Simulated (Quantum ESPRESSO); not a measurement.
# Band extrema and thermoelectric coefficients of GaN, part 4 of 5

Aim: where do the bands of GaN have their extrema, how heavy are electrons and holes, and what Seebeck coefficient follows?

Quantum ESPRESSO 7.5; DFT PBEsol, scalar-relativistic, plane waves, GBRV ultrasoft pseudopotentials.

So far, gap on the ground-state mesh (eV): step 2 (a first look on a coarse mesh) 1.71; step 3 (relaxation) 1.73. The relaxed cell has a = 4.496 Å (conventional setting).

## Step 5: Band mesh and path

Transport needs the bands over the whole zone. They are solved at fixed density on 18×18×18 points, with empty bands.

Input file nscf.in:

```
&CONTROL
  verbosity = 'high'
  calculation = 'nscf'
  prefix      = 'x'
  outdir      = './tmp'
  pseudo_dir  = './pseudo'
/
&SYSTEM
  nbnd = 20
  ibrav       = 0
  nat         = 2
  ntyp        = 2
  ecutwfc     = 45.0
  ecutrho     = 270.0
  occupations = 'fixed'
/
&ELECTRONS
  diago_full_acc = .true.
  diago_thr_init = 1.0d-9
  conv_thr         = 1.0d-12
  mixing_beta      = 0.7
  electron_maxstep = 100
/
ATOMIC_SPECIES
 Ga     69.7230  Ga.upf
 N      14.0070  N.upf
CELL_PARAMETERS angstrom
     0.000000000    2.247900469    2.247900469
     2.247900469    0.000000000    2.247900469
     2.247900469    2.247900469    0.000000000
ATOMIC_POSITIONS crystal
 Ga     0.000000000   0.000000000   0.000000000
 N      0.250000000   0.250000000   0.250000000
K_POINTS automatic
 18 18 18 0 0 0
```

Run with:

```console
$ OMP_NUM_THREADS=1 mpirun -n 4 pw.x -nk 4 -in nscf.in > nscf.out
```

What it wrote:

```text
[banner, memory and clock lines left out]
Program PWSCF v.7.5

     Atomic positions and unit cell read from directory:
     ./tmp/x.save/

     Message from routine setup:
     using ibrav=0 with symmetry is DISCOURAGED, use correct ibrav instead

     G-vector sticks info

     bravais-lattice index     =            0
     lattice parameter (alat)  =       6.0075  a.u.
     unit-cell volume          =     153.3055 (a.u.)^3
     number of atoms/cell      =            2
     number of atomic types    =            2
     number of electrons       =        24.00
     number of Kohn-Sham states=           20
     kinetic-energy cutoff     =      45.0000  Ry
     charge density cutoff     =     270.0000  Ry
     Exchange-correlation= SLA  PW   PSX  PSC
                           (   1   4  10   8   0   0   0)

     celldm(1)=   6.007461  celldm(2)=   0.000000  celldm(3)=   0.000000
     celldm(4)=   0.000000  celldm(5)=   0.000000  celldm(6)=   0.000000

     crystal axes: (cart. coord. in units of alat)
               a(1) = (   0.000000   0.707107   0.707107 )
               a(2) = (   0.707107   0.000000   0.707107 )
               a(3) = (   0.707107   0.707107   0.000000 )

     reciprocal axes: (cart. coord. in units 2 pi/alat)
               b(1) = ( -0.707107  0.707107  0.707107 )
               b(2) = (  0.707107 -0.707107  0.707107 )
               b(3) = (  0.707107  0.707107 -0.707107 )

     PseudoPot. # 1 for Ga read from file:
     ./pseudo/Ga.upf
     Pseudo is Ultrasoft + core correction, Zval = 19.0
     Using radial grid of  871 points,  6 beta functions with:
                l(1) =   0
                l(2) =   0
                l(3) =   1
                l(4) =   1
                l(5) =   2
                l(6) =   2
     Q(r) pseudized with  8 coefficients,  rinner =    1.250   1.250   1.250
                                                       1.250   1.250

     PseudoPot. # 2 for N  read from file:
     ./pseudo/N.upf
     Pseudo is Ultrasoft + core correction, Zval =  5.0
     Using radial grid of  729 points,  4 beta functions with:
                l(1) =   0
                l(2) =   0
                l(3) =   1
                l(4) =   1
     Q(r) pseudized with  8 coefficients,  rinner =    0.900   0.900   0.900

     atomic species   valence    mass     pseudopotential
     Ga               19.00    69.72300     Ga( 1.00)
     N                 5.00    14.00700     N ( 1.00)

     24 Sym. Ops. (no inversion) found

   Cartesian axes

     site n.     atom                  positions (alat units)
         1        Ga     tau(   1) = (   0.0000000   0.0000000   0.0000000  )
         2        N      tau(   2) = (   0.3535534   0.3535534   0.3535534  )

   Crystallographic axes

     site n.     atom                  positions (cryst. coord.)
         1        Ga     tau(   1) = (  0.0000000  0.0000000  0.0000000  )
         2        N      tau(   2) = (  0.2500000  0.2500000  0.2500000  )

     number of k points=   195
                       cart. coord. in units 2pi/alat
        k(    1) = (   0.0000000   0.0000000   0.0000000), wk =   0.0003429
        k(    2) = (   0.0392837   0.0392837  -0.0392837), wk =   0.0027435
        k(    3) = (   0.0785674   0.0785674  -0.0785674), wk =   0.0027435
        k(    4) = (   0.1178511   0.1178511  -0.1178511), wk =   0.0027435
        k(    5) = (   0.1571348   0.1571348  -0.1571348), wk =   0.0027435
        k(    6) = (   0.1964186   0.1964186  -0.1964186), wk =   0.0027435
        [...]

                       cryst. coord.
        k(    1) = (   0.0000000   0.0000000   0.0000000), wk =   0.0003429
        k(    2) = (  -0.0000000  -0.0000000   0.0555556), wk =   0.0027435
        k(    3) = (  -0.0000000  -0.0000000   0.1111111), wk =   0.0027435
        k(    4) = (   0.0000000   0.0000000   0.1666667), wk =   0.0027435
        k(    5) = (  -0.0000000  -0.0000000   0.2222222), wk =   0.0027435
        k(    6) = (  -0.0000000  -0.0000000   0.2777778), wk =   0.0027435
        [...]

     Dense  grid:    11575 G-vectors     FFT dimensions: (  32,  32,  32)

     Smooth grid:     6231 G-vectors     FFT dimensions: (  25,  25,  25)

     Dynamical RAM for                 wfc:       0.24 MB

     Dynamical RAM for     wfc (w. buffer):       0.24 MB

     Dynamical RAM for           str. fact:       0.35 MB

     Dynamical RAM for           local pot:       0.00 MB

     Dynamical RAM for          nlocal pot:       0.31 MB

     Dynamical RAM for                qrad:       2.64 MB

     Dynamical RAM for          rho,v,vnew:       1.28 MB

     Dynamical RAM for           G-vectors:       0.71 MB

     Dynamical RAM for          h,s,v(r/c):       0.07 MB

     Dynamical RAM for          <psi|beta>:       0.01 MB

     Dynamical RAM for                 psi:       0.48 MB

     Dynamical RAM for                hpsi:       0.48 MB

     Dynamical RAM for                spsi:       0.48 MB

     Dynamical RAM for      wfcinit/wfcrot:       0.49 MB

     Dynamical RAM for           addusdens:       8.39 MB

     Check: negative core charge=   -0.000001

     The potential is recalculated from file :
     ./tmp/x.save/charge-density

     Starting wfcs are   16 randomized atomic wfcs +    4 random wfcs

     Band Structure Calculation
     Davidson diagonalization with overlap

     Computing kpt #:     1  of    49 on this pool

     Computing kpt #:     2  of    49 on this pool

     Computing kpt #:     3  of    49 on this pool

     Computing kpt #:     4  of    49 on this pool

     Computing kpt #:     5  of    49 on this pool

     Computing kpt #:     6  of    49 on this pool

     Computing kpt #:     7  of    49 on this pool

     Computing kpt #:     8  of    49 on this pool

     Computing kpt #:     9  of    49 on this pool

     Computing kpt #:    10  of    49 on this pool

     Computing kpt #:    11  of    49 on this pool

     Computing kpt #:    12  of    49 on this pool

     Computing kpt #:    13  of    49 on this pool

     Computing kpt #:    14  of    49 on this pool

     Computing kpt #:    15  of    49 on this pool

     Computing kpt #:    16  of    49 on this pool

[...]
Computing kpt #:    42  of    49 on this pool

     Computing kpt #:    43  of    49 on this pool

     Computing kpt #:    44  of    49 on this pool

     Computing kpt #:    45  of    49 on this pool

     Computing kpt #:    46  of    49 on this pool

     Computing kpt #:    47  of    49 on this pool

     Computing kpt #:    48  of    49 on this pool

     Computing kpt #:    49  of    49 on this pool

     ethr =  1.00E-09,  avg # of iterations = 26.5

     End of band structure calculation

          k = 0.0000 0.0000 0.0000 (   749 PWs)   bands (ev):

   -81.6765 -81.6765 -81.6765  -5.1748  -2.6008  -2.6008  -2.6008  -2.2661
    -2.2661  10.8184  10.8184  10.8184  12.5506  21.0766  21.0766  21.0766
    28.2956  29.5047  29.5047  29.5047

          k = 0.0393 0.0393-0.0393 (   773 PWs)   bands (ev):

   -81.6773 -81.6769 -81.6769  -5.1384  -2.5962  -2.5962  -2.5902  -2.2667
    -2.2667  10.3899  10.7834  10.7834  12.9016  20.8971  21.1327  21.1327
    28.4406  28.8357  28.8357  29.3863

          k = 0.0786 0.0786-0.0786 (   785 PWs)   bands (ev):

   -81.6778 -81.6773 -81.6773  -5.0340  -2.5836  -2.5836  -2.5539  -2.2678
    -2.2678   9.5240  10.6852  10.6852  13.5350  20.4753  21.2766  21.2766
    28.0554  28.0554  28.0915  30.0179

          k = 0.1179 0.1179-0.1179 (   791 PWs)   bands (ev):

   -81.6781 -81.6776 -81.6776  -4.8770  -2.5656  -2.5656  -2.4783  -2.2678
    -2.2678   8.5171  10.5407  10.5407  14.1526  20.0156  21.4394  21.4394
    27.4428  27.5556  27.5556  31.3093

     [... levels at further points cut ...]
          k =-0.7071 0.3143-0.0000 (   772 PWs)   bands (ev):

   -81.6782 -81.6781 -81.6780  -4.0229  -2.4509  -2.4164  -2.2660  -2.2478
    -0.2817   5.0176   7.0762   7.1103  16.8149  19.1748  21.2156  21.8086
    26.0225  30.1656  34.3815  34.9940

     highest occupied, lowest unoccupied level (ev):    10.8184   12.5506

     XML data file, pseudopotentials, collected wavefunctions
```

Elapsed: 7.4 s, on 4 MPI ranks of Arm Neoverse V1, shared host; peak memory 0.08 GiB; 29 s of CPU time.

Numbers from this step:

```
gap on the band mesh : 1.732 eV
```

## Step 6: Bands along a path

The levels are followed along a path through the zone.

A path through the symmetry points, for the eye.

bands.in, as its differences from nscf.in of step 5:

```diff
@@ -2,3 +2,3 @@
   verbosity = 'high'
-  calculation = 'nscf'
+  calculation = 'bands'
   prefix      = 'x'
@@ -33,3 +33,12 @@
  N      0.250000000   0.250000000   0.250000000
-K_POINTS automatic
- 18 18 18 0 0 0
+K_POINTS crystal
+ 50
+   0.000000000  0.000000000  0.000000000 1
+  -0.062500000 -0.062500000  0.000000000 1
+  -0.125000000 -0.125000000  0.000000000 1
+  -0.187500000 -0.187500000  0.000000000 1
+  -0.250000000 -0.250000000  0.000000000 1
+  -0.312500000 -0.312500000  0.000000000 1
+  -0.375000000 -0.375000000  0.000000000 1
+  -0.437500000 -0.437500000  0.000000000 1
+      [... 42 more points cut here ...]
```

Run with:

```console
$ OMP_NUM_THREADS=1 mpirun -n 4 pw.x -nk 4 -in bands.in > bands.out
```

What it wrote:

```text
[banner, memory and clock lines left out]
Program PWSCF v.7.5

     Atomic positions and unit cell read from directory:
     ./tmp/x.save/

     Message from routine setup:
     using ibrav=0 with symmetry is DISCOURAGED, use correct ibrav instead

     G-vector sticks info

     bravais-lattice index     =            0
     lattice parameter (alat)  =       6.0075  a.u.
     unit-cell volume          =     153.3055 (a.u.)^3
     number of atoms/cell      =            2
     number of atomic types    =            2
     number of electrons       =        24.00
     number of Kohn-Sham states=           20
     kinetic-energy cutoff     =      45.0000  Ry
     charge density cutoff     =     270.0000  Ry
     Exchange-correlation= SLA  PW   PSX  PSC
                           (   1   4  10   8   0   0   0)

     celldm(1)=   6.007461  celldm(2)=   0.000000  celldm(3)=   0.000000
     celldm(4)=   0.000000  celldm(5)=   0.000000  celldm(6)=   0.000000

     crystal axes: (cart. coord. in units of alat)
               a(1) = (   0.000000   0.707107   0.707107 )
               a(2) = (   0.707107   0.000000   0.707107 )
               a(3) = (   0.707107   0.707107   0.000000 )

     reciprocal axes: (cart. coord. in units 2 pi/alat)
               b(1) = ( -0.707107  0.707107  0.707107 )
               b(2) = (  0.707107 -0.707107  0.707107 )
               b(3) = (  0.707107  0.707107 -0.707107 )

     PseudoPot. # 1 for Ga read from file:
     ./pseudo/Ga.upf
     Pseudo is Ultrasoft + core correction, Zval = 19.0
     Using radial grid of  871 points,  6 beta functions with:
                l(1) =   0
                l(2) =   0
                l(3) =   1
                l(4) =   1
                l(5) =   2
                l(6) =   2
     Q(r) pseudized with  8 coefficients,  rinner =    1.250   1.250   1.250
                                                       1.250   1.250

     PseudoPot. # 2 for N  read from file:
     ./pseudo/N.upf
     Pseudo is Ultrasoft + core correction, Zval =  5.0
     Using radial grid of  729 points,  4 beta functions with:
                l(1) =   0
                l(2) =   0
                l(3) =   1
                l(4) =   1
     Q(r) pseudized with  8 coefficients,  rinner =    0.900   0.900   0.900

     atomic species   valence    mass     pseudopotential
     Ga               19.00    69.72300     Ga( 1.00)
     N                 5.00    14.00700     N ( 1.00)

     24 Sym. Ops. (no inversion) found

   Cartesian axes

     site n.     atom                  positions (alat units)
         1        Ga     tau(   1) = (   0.0000000   0.0000000   0.0000000  )
         2        N      tau(   2) = (   0.3535534   0.3535534   0.3535534  )

   Crystallographic axes

     site n.     atom                  positions (cryst. coord.)
         1        Ga     tau(   1) = (  0.0000000  0.0000000  0.0000000  )
         2        N      tau(   2) = (  0.2500000  0.2500000  0.2500000  )

     number of k points=    50
                       cart. coord. in units 2pi/alat
        k(    1) = (   0.0000000   0.0000000   0.0000000), wk =   0.0400000
        k(    2) = (   0.0000000   0.0000000  -0.0883883), wk =   0.0400000
        k(    3) = (   0.0000000   0.0000000  -0.1767767), wk =   0.0400000
        k(    4) = (  -0.0000000   0.0000000  -0.2651650), wk =   0.0400000
        k(    5) = (   0.0000000   0.0000000  -0.3535534), wk =   0.0400000
        k(    6) = (   0.0000000  -0.0000000  -0.4419417), wk =   0.0400000
        [...]

                       cryst. coord.
        k(    1) = (   0.0000000   0.0000000   0.0000000), wk =   0.0400000
        k(    2) = (  -0.0625000  -0.0625000   0.0000000), wk =   0.0400000
        k(    3) = (  -0.1250000  -0.1250000   0.0000000), wk =   0.0400000
        k(    4) = (  -0.1875000  -0.1875000   0.0000000), wk =   0.0400000
        k(    5) = (  -0.2500000  -0.2500000   0.0000000), wk =   0.0400000
        k(    6) = (  -0.3125000  -0.3125000   0.0000000), wk =   0.0400000
        [...]

     Dense  grid:    11575 G-vectors     FFT dimensions: (  32,  32,  32)

     Smooth grid:     6231 G-vectors     FFT dimensions: (  25,  25,  25)

     Dynamical RAM for                 wfc:       0.24 MB

     Dynamical RAM for     wfc (w. buffer):       0.24 MB

     Dynamical RAM for           str. fact:       0.35 MB

     Dynamical RAM for           local pot:       0.00 MB

     Dynamical RAM for          nlocal pot:       0.31 MB

     Dynamical RAM for                qrad:       2.64 MB

     Dynamical RAM for          rho,v,vnew:       1.28 MB

     Dynamical RAM for           G-vectors:       0.71 MB

     Dynamical RAM for          h,s,v(r/c):       0.07 MB

     Dynamical RAM for          <psi|beta>:       0.01 MB

     Dynamical RAM for                 psi:       0.48 MB

     Dynamical RAM for                hpsi:       0.48 MB

     Dynamical RAM for                spsi:       0.48 MB

     Dynamical RAM for      wfcinit/wfcrot:       0.49 MB

     Dynamical RAM for           addusdens:       8.39 MB

     Check: negative core charge=   -0.000001

     The potential is recalculated from file :
     ./tmp/x.save/charge-density

     Starting wfcs are   16 randomized atomic wfcs +    4 random wfcs

     Band Structure Calculation
     Davidson diagonalization with overlap

     Computing kpt #:     1  of    13 on this pool

     Computing kpt #:     2  of    13 on this pool

     Computing kpt #:     3  of    13 on this pool

     Computing kpt #:     4  of    13 on this pool

     Computing kpt #:     5  of    13 on this pool

     Computing kpt #:     6  of    13 on this pool

     Computing kpt #:     7  of    13 on this pool

     Computing kpt #:     8  of    13 on this pool

     Computing kpt #:     9  of    13 on this pool

     Computing kpt #:    10  of    13 on this pool

     Computing kpt #:    11  of    13 on this pool

     Computing kpt #:    12  of    13 on this pool

     Computing kpt #:    13  of    13 on this pool

     ethr =  1.00E-09,  avg # of iterations = 24.8

     End of band structure calculation

          k = 0.0000 0.0000 0.0000 (   749 PWs)   bands (ev):

   -81.6765 -81.6765 -81.6765  -5.1748  -2.6008  -2.6008  -2.6008  -2.2661
    -2.2661  10.8184  10.8184  10.8184  12.5506  21.0766  21.0766  21.0766
    28.2956  29.5047  29.5047  29.5047

          k = 0.0000 0.0000-0.0884 (   785 PWs)   bands (ev):

   -81.6778 -81.6772 -81.6772  -5.1136  -2.5902  -2.5902  -2.5887  -2.2709
    -2.2631  10.2762  10.6870  10.6870  13.1091  20.7090  21.2092  21.2092
    27.4355  28.9701  29.7803  29.7803

          k = 0.0000 0.0000-0.1768 (   789 PWs)   bands (ev):

   -81.6780 -81.6775 -81.6775  -4.9414  -2.5595  -2.5595  -2.5464  -2.2807
    -2.2545   9.3344  10.3300  10.3300  14.0629  19.8580  21.5805  21.5805
    25.2241  30.4073  30.5926  30.5926

          k =-0.0000 0.0000-0.2652 (   785 PWs)   bands (ev):

   -81.6782 -81.6775 -81.6775  -4.6949  -2.5120  -2.5120  -2.4714  -2.2650
    -2.2416   8.3508   9.8349   9.8349  14.9193  18.9073  22.1286  22.1286
    23.4314  31.3636  31.8992  31.8992

     [... levels at further points cut ...]
          k = 0.0000 0.0000-0.7071 (   790 PWs)   bands (ev):

   -81.6787 -81.6785 -81.6785  -4.0251  -2.5163  -2.2851  -2.2851  -2.1865
    -0.5755   4.6019   8.0575   8.0575  14.0481  17.4117  22.4376  24.7792
    24.7792  32.6172  35.4530  36.3902

     XML data file, pseudopotentials, collected wavefunctions
```

It took 2.5 s on 4 MPI ranks; peak memory 0.09 GiB; 9.8 s of CPU time.

Electronic bands along the path, in eV, zero at the Fermi or highest occupied level of the dense run; v1 is the highest filled band, c1 the lowest empty one:

```tsv
point	v3	v2	v1	c1	c2
Γ	0.00	0.00	0.00	1.73	10.26
halfway	-3.44	-1.52	-1.52	4.53	7.36
X	-6.22	-2.76	-2.76	3.23	6.59
halfway	-6.12	-3.42	-2.62	3.83	7.06
U	-5.96	-4.35	-2.22	4.89	7.86
jump to K	-5.96	-4.35	-2.22	4.89	7.86
halfway	-4.23	-2.17	-0.55	5.22	8.45
Γ	0.00	0.00	0.00	1.73	10.26
halfway	-3.90	-0.53	-0.53	4.05	8.72
L	-7.16	-0.99	-0.99	4.61	8.66
halfway	-6.53	-3.06	-1.81	6.62	6.92
W	-5.78	-3.78	-3.73	6.13	8.42
halfway	-6.03	-3.29	-3.25	4.47	7.44
X	-6.22	-2.76	-2.76	3.23	6.59
```

The electronic bands as a text plot (rows in eV, shown from -7.2 to 6.6 only):

```
    6.3 |            +        ++                       ++++
    5.7 |                  +                         +     ++
    5.2 |                 +     +                   +
    4.6 |     ++++       +                   +++++++         +
    4.0 |    +    +    ++        ++         +                 +
    3.4 |  ++      ++++            ++      +                   ++
    2.9 |                                ++
    2.3 | +                          +  +
    1.7 |+                            ++
    1.1 |
    0.6 |
    0.0 |**                      **********
   -0.6 | ***                   *  ***  *  ****
   -1.1 |    *              **** **            ******
   -1.7 |  ** **           *       **    **         ***
   -2.3 |    *  ***     ***     *                    * *
   -2.9 |          *****      ** **        *          * *     ***
   -3.4 |     **       **                              * * ***
   -4.0 |                *  **  *           *           ****
   -4.6 |       **        **
   -5.2 |         *           **             **
   -5.7 |          **    *****                          *****
   -6.3 |            ****                      *      **     ****
   -6.9 |                                       ******
         Γ           X  U|K            Γ         L        W     X
```

On this path the gap is direct, 1.73 eV, with the valence top at Γ and the conduction bottom at Γ.

[end of part 4 of 5]

[Launcher and loader lines and one remark on files are left out of these logs.]

[Logs are printed without paths, hosts, clocks, repeated set-up lines and the standing remarks that a program may print on its own settings, such as how far it seeks lower states.]

[Hosts, paths, dates, database ids (printed as entryN), source tags and the programs' standing remarks are cut or masked in the printed files.]
